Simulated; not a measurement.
Records of electronic-structure calculations.

```xyz
7
Lattice="3.406 0.000 0.000 -1.703 2.950 0.000 0.000 0.000 50.116" Properties=species:S:1:pos:R:3 subject="The stack of Zr2CS2 MXene under blue phosphorene, shifted by two thirds of the diagonal under a gate" method="plane-wave DFT, PBE-D3(BJ), built-in PAW (and 1 further level or step)" program="unnamed code" settings_of_one_run="cutoff 420 eV, 66×66×1 k-mesh, Fermi-Dirac occupations, smearing width 0.05 eV, 2 layers, gates one, above, added electrons 0, PAW set soft 2, distance from the layer to a gate 4.5 Å" cost="10 runs, 56 min in all on 4 threads of Arm Neoverse V1, shared host (the runs of this entry)" notes="The main runs have no spin polarisation; a magnetic state could lie lower and would change these results. Spin-orbit coupling is left out. The MXene’s terminations sit over the metal atoms of its far layer; the site over carbon or nitrogen, which some compounds prefer, was not run." gap_with_uncharged_gates="none" gate_voltage_at_6x1e13_holes_per_cm2="-3.71 V" gate_voltage_at_6x1e13_electrons_per_cm2="+3.63 V" total_capacitance_near_4x1e13_holes_per_cm2="2.58 µF/cm²"
S     0.000    1.966   20.300
Zr    1.703    0.983   21.874
C     0.000    0.000   23.230
Zr    0.000    1.966   24.522
S     1.703    0.983   26.143
P     0.000    1.966   28.627
P     0.000    0.000   29.816
```

[Logs are printed without paths, hosts, clocks, repeated set-up lines and the standing remarks that a program may print on its own settings, such as how far it seeks lower states.]

[Hosts, paths, dates, database ids (printed as entryN), source tags and the programs' standing remarks are cut or masked in the printed files.]

[Maps of the electrostatic potential energy from the program leave out the sawtooth potential of an applied field or a dipole correction, so their vacuum need not be flat; planar profiles and work functions include it.]
